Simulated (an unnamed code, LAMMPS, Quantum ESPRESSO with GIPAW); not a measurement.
# From local structure to NMR parameters in Si7Al6BaO24

The model is an aluminosilicate glass of 38 atoms, Si7Al6BaO24, relaxed by DFT.

```
Si Al Ba O
1.0
     8.15656   -0.22197    0.14531
    -0.22197    8.40112   -0.28693
     0.14531   -0.28693    8.19160
Si Al Ba O
7 6 1 24
Direct
  0.98749 0.93077 0.82243
  0.70285 0.36623 0.73240
  0.03935 0.45443 0.18423
  0.50164 0.79234 0.47327
  0.86322 0.95024 0.47641
  0.00969 0.56455 0.82701
  0.55522 0.24645 0.04602
  0.40860 0.58586 0.16161
  0.31735 0.92175 0.99063
  0.40258 0.61558 0.79208
  0.16616 0.80179 0.32235
  0.77008 0.27193 0.36694
  0.02410 0.08783 0.15414
  0.35950 0.15680 0.64799
  0.44451 0.09127 0.97177
  0.90828 0.09991 0.35128
  0.19352 0.59335 0.24529
  0.91071 0.01733 0.98688
  0.69584 0.26898 0.89800
  0.66621 0.91511 0.46688
  0.19037 0.95055 0.82272
  0.47207 0.76267 0.66449
  0.62927 0.21529 0.21917
  0.88697 0.44769 0.71420
  0.51836 0.64639 0.33485
  0.19869 0.53739 0.76656
  0.33731 0.88814 0.42920
  0.44816 0.40534 0.06464
  0.53631 0.46453 0.73980
  0.89577 0.43956 0.32327
  0.67778 0.25293 0.56255
  0.94127 0.74035 0.80511
  0.17462 0.93801 0.16244
  0.11430 0.28034 0.14486
  0.97811 0.52985 0.01997
  0.92577 0.01358 0.65927
  0.39823 0.72440 0.99690
  0.97165 0.80487 0.40877
```

Atoms are numbered through the whole cell, in this order.

```csv
atom,surroundings,further,mean bond (Å),bridge angle (°)
Si1,Q4,"next 2 Al, 2 Si",1.636,133
Si2,Q4,"next 2 Al, 2 Si",1.631,140
Si3,Q4,"next 4 Al, 1 Si (an anion bridges three)",1.650,136
Si4,Q4,"next 3 Al, 1 Si",1.637,138
Si5,Q4,"next 3 Al, 2 Si (an anion bridges three)",1.642,140
Si6,Q4,"next 1 Al, 3 Si",1.631,143
Si7,Q4,"next 3 Al, 1 Si",1.633,146
```

Q: Estimate the NMR parameters of these atoms (PBE; GIPAW shieldings, PAW field gradients).

To turn shieldings into shifts, lines fitted to measured solids are used. 29Si: δ = (307.6 − σ) / 1.246, zero at TMS, fitted to 11 measured sites in Al2Si2O5(OH)4, Al2SiO5, BaSiO3, Li2Si2O5, LiAlSi2O6, Mg3Si4O10(OH)2, Na2Si2O5, SiO2 and SrLi2SiO4 and others, with a scatter of 1.4 ppm (standard error over the points kept). Those crystals were relaxed in atoms and cell by the unnamed code on the PAW set used for this model (soft_1). The σ that goes into the line is σ_iso plus the shape term of a spherical sample, 7.2 ppm here. The silicon line rests on four-coordinate oxides alone.

σ_iso holds no macroscopic shape term. These nuclei have spin ½ and no quadrupolar coupling.

```csv
atom,σ_iso (ppm),span (ppm),δ_iso (ppm)
Si1,416.3,61.8,-93.0
Si2,416.9,17.5,-93.5
Si3,413.7,72.1,-90.9
Si4,414.3,67.1,-91.4
Si5,420.2,55.7,-96.2
Si6,425.8,45.5,-100.7
Si7,419.6,51.6,-95.7
```

The shares of structural units belong to this one small cell, cooled at 50 K/ps, and are not those of a real glass. Spin-orbit coupling is missing, which matters for the heavy atoms and their light neighbours. The response used a single k-point, (¼, ¼, ¼). In tests on three oxide cells of about 25 atoms that left errors of 1 to 3.5 ppm on Si and Al, under 1 ppm on B, Li and H and 5 to 12 ppm on O (r.m.s., against a shifted 2×2×2 mesh); other nuclei were not tested. Spans missed by up to 10 ppm on Si and Al and by tens of ppm on O, so none are given for anions. The reference line of 29Si has a scatter of 1.4 ppm.

Wall times in the study that this comes from, which may hold more runs than are used here (PBE, BaAl6Si7O24, 38 atoms), on shared hosts:

| program | run | k-mesh | cutoff | hardware | wall time |
| --- | --- | --- | --- | --- | --- |
| unnamed code | SCF and fields at the nuclei | 2×2×2 | 420 eV | 4 threads of Arm Neoverse V1 | 23 s |

Each time is that of one step. Some steps read the files of earlier runs, which need not all be listed here.

[Logs are printed without paths, hosts, clocks, repeated set-up lines and the standing remarks that a program may print on its own settings, such as how far it seeks lower states.]

[Hosts, paths, dates, database ids (printed as entryN), source tags and the programs' standing remarks are cut or masked in the printed files.]

[Where a shifted k mesh is named, it is that of the shielding runs; field gradients and relaxations by the unnamed code can have run on the unshifted mesh.]

[This study's Quantum ESPRESSO runs used a patched development version (8.0dev).]
